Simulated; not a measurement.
**OsBr2 (1T sheet): Hubbard U and Hund's J by constrained RPA**

How strongly is the local Coulomb interaction screened in OsBr2 (1T sheet)?

Calculated with an electronic-structure code; non-magnetic LDA, then constrained RPA, plane waves, PAW.

## Step 1: Set-up

The cell holds 3 atoms: 1 Os and 2 Br. Its edges and angles: a = 3.752 Å, b = 3.752 Å, c = 30.253 Å, α = 90.0°, β = 90.0°, γ = 120.0°. Vacuum lies along c.

As a file:

```cif
data_structure
_symmetry_space_group_name_H-M 'P 1'
_symmetry_Int_Tables_number 1
_cell_length_a 3.7518
_cell_length_b 3.7518
_cell_length_c 30.2531
_cell_angle_alpha 90.000
_cell_angle_beta 90.000
_cell_angle_gamma 120.000
_cell_volume 368.79
loop_
_atom_site_label
_atom_site_type_symbol
_atom_site_fract_x
_atom_site_fract_y
_atom_site_fract_z
_atom_site_occupancy
Os1 Os 0.00000 0.00000 0.31776 1
Br2 Br 0.33333 0.66667 0.35843 1
Br3 Br 0.66667 0.33333 0.27709 1
```

The structure was relaxed with LDA. The structure was generated from a model, not taken from a measurement. The runs that relaxed it are not among those shown. The program's search for lower electronic states was switched off, so nothing shows that the state found is the lowest. Spin-orbit coupling is left out unless a step names it. The default PAW set here is soft_2. Its files were made with PBE. The Coulomb interaction is cut off across the vacuum.

## Step 2: LDA bands and orbital weights

This step: DFT, LDA, plane waves, PAW.

input.yaml

```yaml
crystal:
  lattice:
    - [0.0, 2.65290628, 2.65290628]
    - [2.65290628, -2.65290628, 0.0]
    - [17.46662, 17.46662, -17.46662]
  atoms:
    - { symbol: Os, position: [0.0, 0.0, 0.3177617107] }
    - { symbol: Br, position: [0.3333333333, 0.6666666667, 0.3584294987] }
    - { symbol: Br, position: [0.6666666667, 0.3333333333, 0.2770939227] }
  periodic: [true, true, false]
kpoints:
  mp_grid: { grid: [6, 6, 1] }
  band_path:
    path:
      - [0.0, 0.0, 0.0]
      - [0.5, 0.0, 0.0]
      - [0.33333333, 0.33333333, 0.0]
      - [0.0, 0.0, 0.0]
    npoints: 10
hamiltonian:
  xc: lda
scf:
  occupations: { method: gaussian, width: 0.08 }
  n_extra_bands: 19
  max_iter: 150
  lower_state_search: "off"
output:
  eigenvalues: true
  forces: true
  stress: true
  fatbands: true
  write_density: true
  write_potential: true
  elf: true
  volumetric_format: npy
```

The run is started by

```sh
$ dft run input.yaml --threads 4 --pin off --max-ram 14745MiB --backend cpu --events-out ev --progress --plain --runs-dir out
```

Numbers of over 12 decimals in the logs are rounded to 6 here.

The program printed:

```text
scf.n_extra_bands = 19 over 15 filled bands (N_el = 30.0): the run solves 34 bands
Engine: dft, aarch64-unknown-linux-gnu
Pseudopotentials: kind: paw
Pseudopotential: Os, paw, valence charge 16, recommended cutoff 420 eV (normal), Os.paw
Pseudopotential: Br, paw, valence charge 7, recommended cutoff 420 eV (normal), Br.paw
Functional definition: SPW92
  exchange = slater_x
  correlation = pw_c
Crystal: 3 atoms, lattice volume = 368.786 Å³
Basis set: ecut = 420 eV, 7253 PW (Γ)
Bands: 34, of which v1, the nominal top of the filled ones, is band 15 counted from 1 (14 counted from 0)
Symmetry: 12 space group operations
Space group: P-3m1 (ITA 164), of the structure as read, at distance tolerance 7.2e-5 Å
k-points: 7 of 36
Non-local potential: Os, projectors of the file, l = 0: 3, l = 1: 2, l = 2: 2, l = 3: 1
Non-local potential: Br, projectors of the file, l = 0: 2, l = 1: 2, l = 2: 2
PAW form: soft (Blöchl's): semilocal exchange-correlation on the pseudo side does not see the compensation charge
PAW frozen core: Os, regenerated for the run's functional, and the local potential with it (the file was generated under x = pbe(κ = 0.804, μ = 0.219515), c = pbe(β = 0.066725))
PAW frozen core: Br, regenerated for the run's functional, and the local potential with it (the file was generated under x = pbe(κ = 0.804, μ = 0.219515), c = pbe(β = 0.066725))
PAW one-centre angular grid: Os, 590 points (default); XC on 64 Gauss nodes
PAW one-centre angular grid: Br, 110 points (default); XC on 64 Gauss nodes
Initial density: superposition of atomic densities (neutral atoms: chi_scale 0, normalization atom), corrected by the library's trained network
Initial wavefunctions: pseudopotential atomic-orbital guess
Functional: x = slater, c = lda
SCF iter   1: F=—  HF=-16505.047340 eV  |F-HF|=—  |Δ(HF+E_count)|=         —  Δρ=4.45e-3  dr2=4.32e-2  ethr=1.77e-3  ⟨swp⟩=13.0  Hψ=2119  notcnv=0  defer=47
preconditioner: auto → none  [insulator: Δε(μ)=1.289 eV  Ē_g=13.614 eV  σ=0.080 eV  W_gap=1.00  n_scr=16 (ndim 8)  ℏωp=9.1 eV  f_vac=0.787  D(μ)=0.00/eV (n_scr^D=0)  ε∞_Penn≈1.4]
SCF iter   2: F=—  HF=-16505.040000 eV  |F-HF|=—  |Δ(HF+E_count)|=   7.34e-3  Δρ=2.25e-3  dr2=1.79e-2  ethr=1.44e-4  ⟨swp⟩=3.7  Hψ=494  notcnv=0  defer=66
SCF iter   3: F=—  HF=-16505.038552 eV  |F-HF|=—  |Δ(HF+E_count)|=   1.45e-3  Δρ=1.39e-3  dr2=8.42e-3  ethr=5.97e-5  ⟨swp⟩=2.3  Hψ=250  notcnv=0  defer=66
SCF iter   4: F=—  HF=-16505.037186 eV  |F-HF|=—  |Δ(HF+E_count)|=   1.37e-3  Δρ=6.01e-4  dr2=6.48e-4  ethr=2.81e-5  ⟨swp⟩=2.9  Hψ=224  notcnv=0  defer=66
SCF iter   5: F=—  HF=-16505.037260 eV  |F-HF|=—  |Δ(HF+E_count)|=   7.30e-5  Δρ=1.34e-4  dr2=2.67e-5  ethr=2.16e-6  ⟨swp⟩=3.1  Hψ=304  notcnv=0  defer=66
SCF iter   6: F=—  HF=-16505.037375 eV  |F-HF|=—  |Δ(HF+E_count)|=   1.15e-4  Δρ=2.35e-5  dr2=1.50e-6  ethr=8.89e-8  ⟨swp⟩=2.9  Hψ=340  notcnv=0  defer=76
SCF iter   7: F=-16505.037377 eV  HF=-16505.037377 eV  |F-HF|=1.17e-7  |Δ(HF+E_count)|=   2.52e-6  Δρ=3.30e-6  dr2=1.93e-8  ethr=3.33e-10  ⟨swp⟩=30.4  Hψ=3328  notcnv=0
SCF 1 converged in 7 iterations: F = -16505.037377 eV  dr2 = 1.93e-8
  greatest PAW one-centre occupation: 1.000 electrons in one spin orbital (limit 2), on the Os atom at site 0 (counted from 0), in its partial waves of l = 0
NSCF: frozen V_eff on 31 k-points
WARN: The output density's exchange-correlation potential varies sharply where the density is thin. Do not read a vacuum level from v_tot or v_xc, or from such a field of the output density. On a cell that repeats whose density bears no net charge and no dipole along the vacuum's axis use v_es (v_loc + v_h of the components); under efield.dipole_correction with no amplitude use v_es + v_field, which holds any externa [...]
SCF converged after 7 iterations
Free energy (F): -16505.037377 eV
Harris-Foulkes:  -16505.037377 eV  (|F-HF|=1.17e-7)
Internal energy: -16505.037377 eV  (E = F + TS)
E sigma→0 (E₀):  -16505.037377 eV
Fermi energy:    -3.842020 eV
--- Per-component energies (eV) ---
  E_band       = -711.740762
  E_kinetic    = 838.968228
  E_local      = -44805.901096  (includes V_loc(G=0)·N_el)
  E_nonlocal   = 148.300406
  E_hartree    = 21921.453871
  E_xc         = -787.969409
  E_vxc        = -494.371927  (∫ρ·V_xc dr)
  E_paw        = -13070.388636  (= ΣΔE_a)
  E_vpaw       = -241.639664  (= ΣTr[D̂ρ^β])
  E_aug_tail   = -0.000071  (compensation charges beyond the density's cutoff)
  E_ewald      = 19249.723573
  E_core_change = 0.775757  (= ΣΔE_core)
  E_smearing   = -0.000000  (= −TS)
  E_closure    = 0.000000  (closes the sum)
  Σ components = -16505.037377   (vs F -16505.037377, Δ=0.00e0)
--- Forces (eV/Å), atoms counted from 1 ---
  atom   1  Os    -0.00000000     0.00000000     0.00000000
  atom   2  Br    -0.00179029    -0.00179029     0.00179029
  atom   3  Br     0.00179029     0.00179029    -0.00179029
  max |Σ_I F_I| component: 4.55e-18 eV/Å
--- 2D stress c σ (N/m, compression-positive) ---
       -0.001780       0.000890      -0.000890
        0.000890      -0.001780      -0.000890
       -0.000890      -0.000890      -0.001780
  P = ½ c Tr σ = -0.0027 N/m
--- Band table (eV; the first three rows and the last of 7) ---
  k-point 0: bands = [... 11 lower, -7.7855, -6.0594, -6.0594, -4.9227, -2.0820, -2.0820, -1.6597 (-1.6597°), -0.6066 (-0.6066°), ... 15 higher]
  k-point 1: bands = [... 11 lower, -7.6930, -5.8681, -5.4394, -4.5296, -3.1544, -2.4002, -0.8289 (-0.8289°), -0.0949 (-0.0966°), ... 15 higher]
  k-point 2: bands = [... 11 lower, -8.0456, -5.9021, -5.0804, -4.7106, -3.0098, -2.4126, -0.5142, 0.6561 (0.6560°), ... 15 higher]
  k-point 6: bands = [... 11 lower, -9.1586, -5.6570, -4.8020, -4.8020, -2.8234, -2.8234, 0.8893, 2.4036, ... 15 higher]
  ° read free of the cell's end (the report's vacuum.weakly_bound_levels)
  °? not known for the slab's own: over its row's bound_up_to_ev there, or no deeper under its free states than its continued_xc_part_ev in size
```

Wall time 8 s (4 threads of Arm Neoverse V1, shared host); peak memory 0.63 GiB.

The column dr2 measures how far the density is from self-consistency, as an energy; F and HF (Harris–Foulkes) agree once it is small.

This step gave:

| Property | Result |
| --- | --- |
| filled bands | 15 |
| gap | 1.145 eV |
| valence top at | k = (0.200, 0.000, 0.000) |
| conduction bottom at | k = (0.250, 0.000, 0.000) |
| least direct gap | 1.154 eV |

The gap is indirect, with the least direct gap 0.010 eV higher.

The electronic bands at the labelled points (eV, zero at the Fermi level):

```
  point  band 12  band 13  band 14  band 15  band 16  band 17  band 18  band 19
      Γ    -3.94    -2.22    -2.22    -1.08     1.76     1.76     2.18     3.24
halfway    -3.87    -2.03    -1.31    -0.65     0.51     1.34     3.58     3.91
      M    -4.73    -2.09    -1.37    -1.33     1.57     1.67     3.48     3.96
halfway    -4.87    -1.74    -1.22    -1.22     1.13     1.39     4.01     4.99
      K    -5.32    -1.81    -0.96    -0.96     1.02     1.02     4.73     6.25
halfway    -3.91    -1.75    -1.25    -0.80     0.76     0.80     4.23     4.33
      Γ    -3.94    -2.22    -2.22    -1.08     1.76     1.76     2.18     3.24
```

Of the projections kept (Os 5d, Br 4p), the largest for each band there; the rest of the weight can lie on other orbitals:

```
point     band 12     band 13     band 14     band 15     band 16     band 17     band 18     band 19
    Γ  Br 4p 0.99  Os 5d 0.97  Os 5d 0.97  Os 5d 0.71  Os 5d 0.54  Os 5d 0.54  Br 4p 0.11  Br 4p 0.01
    M  Br 4p 0.99  Os 5d 0.78  Os 5d 0.93  Os 5d 0.99  Os 5d 0.62  Os 5d 0.57  Br 4p 0.20  Br 4p 0.01
    K  Br 4p 0.98  Os 5d 0.97  Os 5d 0.83  Os 5d 0.83  Os 5d 0.60  Os 5d 0.60  Br 4p 0.24  Os 5d 0.02
    Γ  Br 4p 0.99  Os 5d 0.97  Os 5d 0.97  Os 5d 0.71  Os 5d 0.54  Os 5d 0.54  Br 4p 0.11  Br 4p 0.01
```

Valence density in the ca plane at fractional y = 0.333, with atoms of Br within 0.2 Å of it. It is the smooth field of the valence electrons, not physical close to the nuclei.

Values in units of 1e-1 e/Å³, 6 rows by 16 columns, each cell a mean:
```
0.0 0.0 0.0 0.0 0.0 0.1 2.4 7.9 4.1 1.7 0.8 0.1 0.0 0.0 0.0 0.0
0.0 0.0 0.0 0.0 0.0 0.2 5.9 7.5 6.2 0.7 0.2 0.0 0.0 0.0 0.0 0.0
0.0 0.0 0.0 0.0 0.0 0.2 5.0 9.1 5.7 0.8 0.3 0.1 0.0 0.0 0.0 0.0
0.0 0.0 0.0 0.0 0.0 0.1 1.5 5.4 3.7 2.4 1.2 0.2 0.0 0.0 0.0 0.0
0.0 0.0 0.0 0.0 0.0 0.0 0.3 1.6 4.7 5.1 2.8 0.3 0.0 0.0 0.0 0.0
0.0 0.0 0.0 0.0 0.0 0.0 0.4 2.0 4.3 4.4 2.4 0.3 0.0 0.0 0.0 0.0
```
Columns run along c (16.0 Å, from fractional 0.03 to 0.56 of the cell), rows up along a (3.8 Å). Atoms in or near the plane, at fractional coordinates: Br at (0.28, 0.67).

Electrostatic potential energy in the ca plane at fractional y = 0.333, with atoms of Br within 0.2 Å of it. With pseudopotentials it is smooth inside the atoms' cores, unlike the true potential.

Values in eV, 6 rows by 16 columns, each cell a mean:
```
  0   0   0   0   0   0  -5 -23  -8  -3  -2   0   0   0   0   0
  0   0   0   0   0   0 -15 -38 -18  -1  -1   0   0   0   0   0
  0   0   0   0   0   0 -12 -37 -15  -1  -1   0   0   0   0   0
  0   0   0   0   0   0  -3 -13  -7  -4  -2   0   0   0   0   0
  0   0   0   0   0   0  -1  -3  -9  -9  -5  -1   0   0   0   0
  0   0   0   0   0   0  -1  -3  -8  -8  -4  -1   0   0   0   0
```
Columns run along c (16.0 Å, from fractional 0.03 to 0.56 of the cell; values clipped at the 3rd and 97th percentile), rows up along a (3.8 Å). Atoms in or near the plane, at fractional coordinates: Br at (0.28, 0.67).

## Step 3: Constrained RPA: Os eg, bands c1 to c2, 6×6×1 mesh, medium accuracy

Constrained RPA screens the interaction with every transition except those inside the target bands, which a later many-body model would treat itself.

This step: constrained RPA on LDA, plane waves, PAW.

input.yaml, the sections that differ from step 2:

```yaml
kpoints:
  mp_grid: { grid: [6, 6, 1] }
output:
  crpa:
    kmesh: [6, 6, 1]
    target_bands: [c1, c2]
    projections: [{ species: Os, l: d, shell: 5, orbitals: [dz2, dx2-y2] }]
  local_orbitals:
    kmesh: [12, 12, 1]
    orbitals: [{ species: Os, l: d, shell: 5, orbitals: [dz2, dx2-y2] }]
    window: { bands: [c1, c2] }
    seedname: lo
# crystal, hamiltonian, scf: as in step 2
```

The program printed:

```text
[...]
Crystal: 3 atoms, lattice volume = 368.786 Å³
Basis set: ecut = 420 eV, 7253 PW (Γ)
Bands: 34, of which v1, the nominal top of the filled ones, is band 15 counted from 1 (14 counted from 0)
Symmetry: 12 space group operations
[...]
k-points: 7 of 36
[...]
SCF iter   1: F=—  HF=-16505.047442 eV  |F-HF|=—  |Δ(HF+E_count)|=         —  Δρ=4.45e-3  dr2=4.32e-2  ethr=1.77e-3  ⟨swp⟩=13.0  Hψ=2119  notcnv=0  defer=47
[...]
SCF iter   7: F=-16505.037377 eV  HF=-16505.037377 eV  |F-HF|=1.15e-7  |Δ(HF+E_count)|=   2.56e-6  Δρ=3.27e-6  dr2=1.89e-8  ethr=3.33e-10  ⟨swp⟩=18.9  Hψ=2335  notcnv=0
SCF 1 converged in 7 iterations: F = -16505.037377 eV  dr2 = 1.89e-8
[...]
NSCF: frozen V_eff on 22 k-points
[...]
cRPA screening: q 1/36
cRPA screening: q 2/36
cRPA screening: q 8/36 (q-point 3)
cRPA screening: q 14/36 (q-point 4)
cRPA screening: q 17/36 (q-point 8)
cRPA screening: q 23/36 (q-point 9)
cRPA screening: q 35/36 (q-point 15)
SCF converged after 7 iterations
Free energy (F): -16505.037377 eV
[...]
Internal energy: -16505.037377 eV  (E = F + TS)
E sigma→0 (E₀):  -16505.037377 eV
Fermi energy:    -3.842007 eV
[...]
--- Band table (eV; the first three rows and the last of 7) ---
  k-point 0: bands = [... 11 lower, -7.7855, -6.0594, -6.0594, -4.9227, -2.0820, -2.0820, -1.6597 (-1.6597°), -0.6066 (-0.6066°), ... 15 higher]
  k-point 1: bands = [... 11 lower, -7.6930, -5.8681, -5.4394, -4.5296, -3.1544, -2.4002, -0.8289 (-0.8289°), -0.0949 (-0.0966°), ... 15 higher]
  k-point 2: bands = [... 11 lower, -8.0456, -5.9021, -5.0804, -4.7106, -3.0098, -2.4126, -0.5142, 0.6561 (0.6560°), ... 15 higher]
  k-point 6: bands = [... 11 lower, -9.1586, -5.6570, -4.8020, -4.8020, -2.8233, -2.8233, 0.8893, 2.4037, ... 15 higher]
  ° read free of the cell's end (the report's vacuum.weakly_bound_levels)
[...]
--- cRPA (band scheme, projected local orbitals): target bands 16..17 (1-based), 2 Wannier function(s), 6×6×1 mesh, 34 bands' worth read of 39 solved, ecut_chi 136.0 eV, v(q+G=0) probe_charge, pair densities all_electron ---
  bands read: the sum over 34 bands ends inside a degenerate multiplet in 2 slots, whose members it reads at an even weight; the widest, k=14: bands 34 to 35 (counted from 1) at 1/2 each
  χ-basis size per q: N_G = 1310..1353
  window electrons = 0.0000, filled by tetrahedron_uncorrected; constrained ε̄⁻¹(q = 0, 0) head = 0.566972; min gauge Gram eig = 0.4638
  Kanamori averages over each shell's own Wannier functions (sites counted from 0, functions from 1):
    Site 0, 5D, 2 of 5 d orbitals (Wannier functions 1, 2; wannier90's mr 1, 4):
      screened: U = 2.1223 eV, U' = 1.6764 eV, J = 0.2229 eV
      screened, to within: U = 4.3e-3 eV, U' = 4.3e-3 eV, J = 4.5e-4 eV
      bare: V = 8.4355 eV, V' = 7.6851 eV, J = 0.3752 eV
  Hermiticity witness max|P − P†| over intra, direct and exchange elements: 1.78e-15 eV (screened), 2.62e-17 eV (bare)
  Reality witness max|Im| over intra, direct and exchange elements: 1.23e-16 eV (screened), 4.11e-17 eV (bare)
```

Run time: 1.7 min. Hardware: 4 threads; peak memory 1.9 GiB; 6.6 min of CPU time.

This step gave:

```
U                                                 : 2.122 eV
U prime (inter-orbital)                           : 1.676 eV
J                                                 : 0.2229 eV
bare V                                            : 8.436 eV
bare J                                            : 0.3752 eV
stated bound on U                                 : 0.004221 eV
U over bare V                                     : 0.2516
electrons in the window                           : 0
head of the constrained inverse dielectric matrix : 0.5670
least eigenvalue of the projection's overlap      : 0.4638
target functions                                  : 2
bands in the sums                                 : 34
r.m.s. miss of the model bands                    : 0.002339 eV
width of the target bands                         : 1.253 eV
weight of the projected orbitals in the window    : 0.5728
```

On the Os eg shell, screening brings the on-site interaction from 8.4 eV down to U = 2.12 eV.

Kanamori averages over each shell's functions. Crpa shells, by row:

```
site  element  shell  orbitals  U (eV)  U' (eV)  J (eV)  bare V (eV)  bare V' (eV)  bare J (eV)  bound on U (eV)
   1       Os     5D         2   2.122    1.676  0.2229        8.436         7.685       0.3752         0.004221
```

Density-density elements U_iijj, eV. U matrix, by row:

```
   orbital  Os1 dz2  Os1 dx2-y2
   Os1 dz2    2.122       1.676
Os1 dx2-y2    1.676       2.122
```

Exchange elements U_ijji, eV. J matrix, by row:

```
   orbital  Os1 dz2  Os1 dx2-y2
   Os1 dz2        -       0.223
Os1 dx2-y2    0.223           -
```

Projected local orbitals of the target window. Electronic bands along the path, in eV, zero at the Fermi level; # counts the bands kept:

```
  point    #1    #2
      Γ  1.76  1.76
halfway  0.51  1.34
      M  1.57  1.67
halfway  1.13  1.39
      K  1.02  1.02
halfway  0.76  0.80
      Γ  1.76  1.76
```

The same for Kohn-Sham, solved directly:

```
point    #1    #2
    Γ  1.76  1.76
    M  1.57  1.67
    K  1.02  1.02
    Γ  1.76  1.76
```

The first set of electronic bands as a text plot (rows in eV):

```
    1.7 |***                                                    *
    1.7 |                   **                               ***
    1.6 |   **            **  *
    1.6 | **            **  ***
    1.5 |                      ***                         *****
    1.5 |     **      **  **      *
    1.4 |
    1.4 |       **  **          ** *
    1.3 |         **                *
    1.3 |                         *  *       **          **
    1.2 |               **                     ***
    1.2 |   **                        **   **
    1.1 |                          *    *
    1.1 |                           *                      **
    1.0 |                                **       **
    1.0 |             **             ****             ***
    0.9 |                                  **
    0.8 |                                    **
    0.8 |     **                               ***  **
    0.7 |                                         ****   **
    0.7 |
    0.6 |           **                                ***
    0.6 |
    0.5 |       ****
         Γ                   M           K                      Γ
```

Onsite levels, by row:

```
   orbital  level less Fermi level (eV)
   Os1 dz2                        1.125
Os1 dx2-y2                        1.125
```

Largest distinct elements between sites. Hoppings, by row:

```
      from          to     cell  distance (Å)   t (eV)
Os1 dx2-y2  Os1 dx2-y2   0 -2 0         7.504   0.1678
   Os1 dz2     Os1 dz2    2 0 0         7.504   0.1266
   Os1 dz2  Os1 dx2-y2   -2 0 0         7.504   0.0714
Os1 dx2-y2  Os1 dx2-y2  -2 -2 0         7.504   0.0441
   Os1 dz2     Os1 dz2   0 -1 0         3.752  -0.0339
   Os1 dz2     Os1 dz2  -2 -1 0         6.498   0.0277
Os1 dx2-y2  Os1 dx2-y2   -1 0 0         3.752  -0.0254
Os1 dx2-y2  Os1 dx2-y2  -1 -2 0         6.498   0.0223
Os1 dx2-y2  Os1 dx2-y2   0 -3 0         11.26   0.0198
   Os1 dz2  Os1 dx2-y2  -1 -1 0         3.752  -0.0147
   Os1 dz2     Os1 dz2  -3 -3 0         11.26   0.0138
   Os1 dz2     Os1 dz2   1 -1 0         6.498   0.0113
```

(Continued in part 2 of 3.)

[Paths, hosts, dates, memory and timing lines, banners, echoed tables and standing remarks are left out of the program output.]

[Logs are printed without paths, hosts, clocks, repeated set-up lines and the standing remarks that a program may print on its own settings, such as how far it seeks lower states.]

[Runs of the session that timed out or met a known fault of the program may be left out.]

[Hosts, paths, dates, database ids (printed as entryN), source tags and the programs' standing remarks are cut or masked in the printed files.]
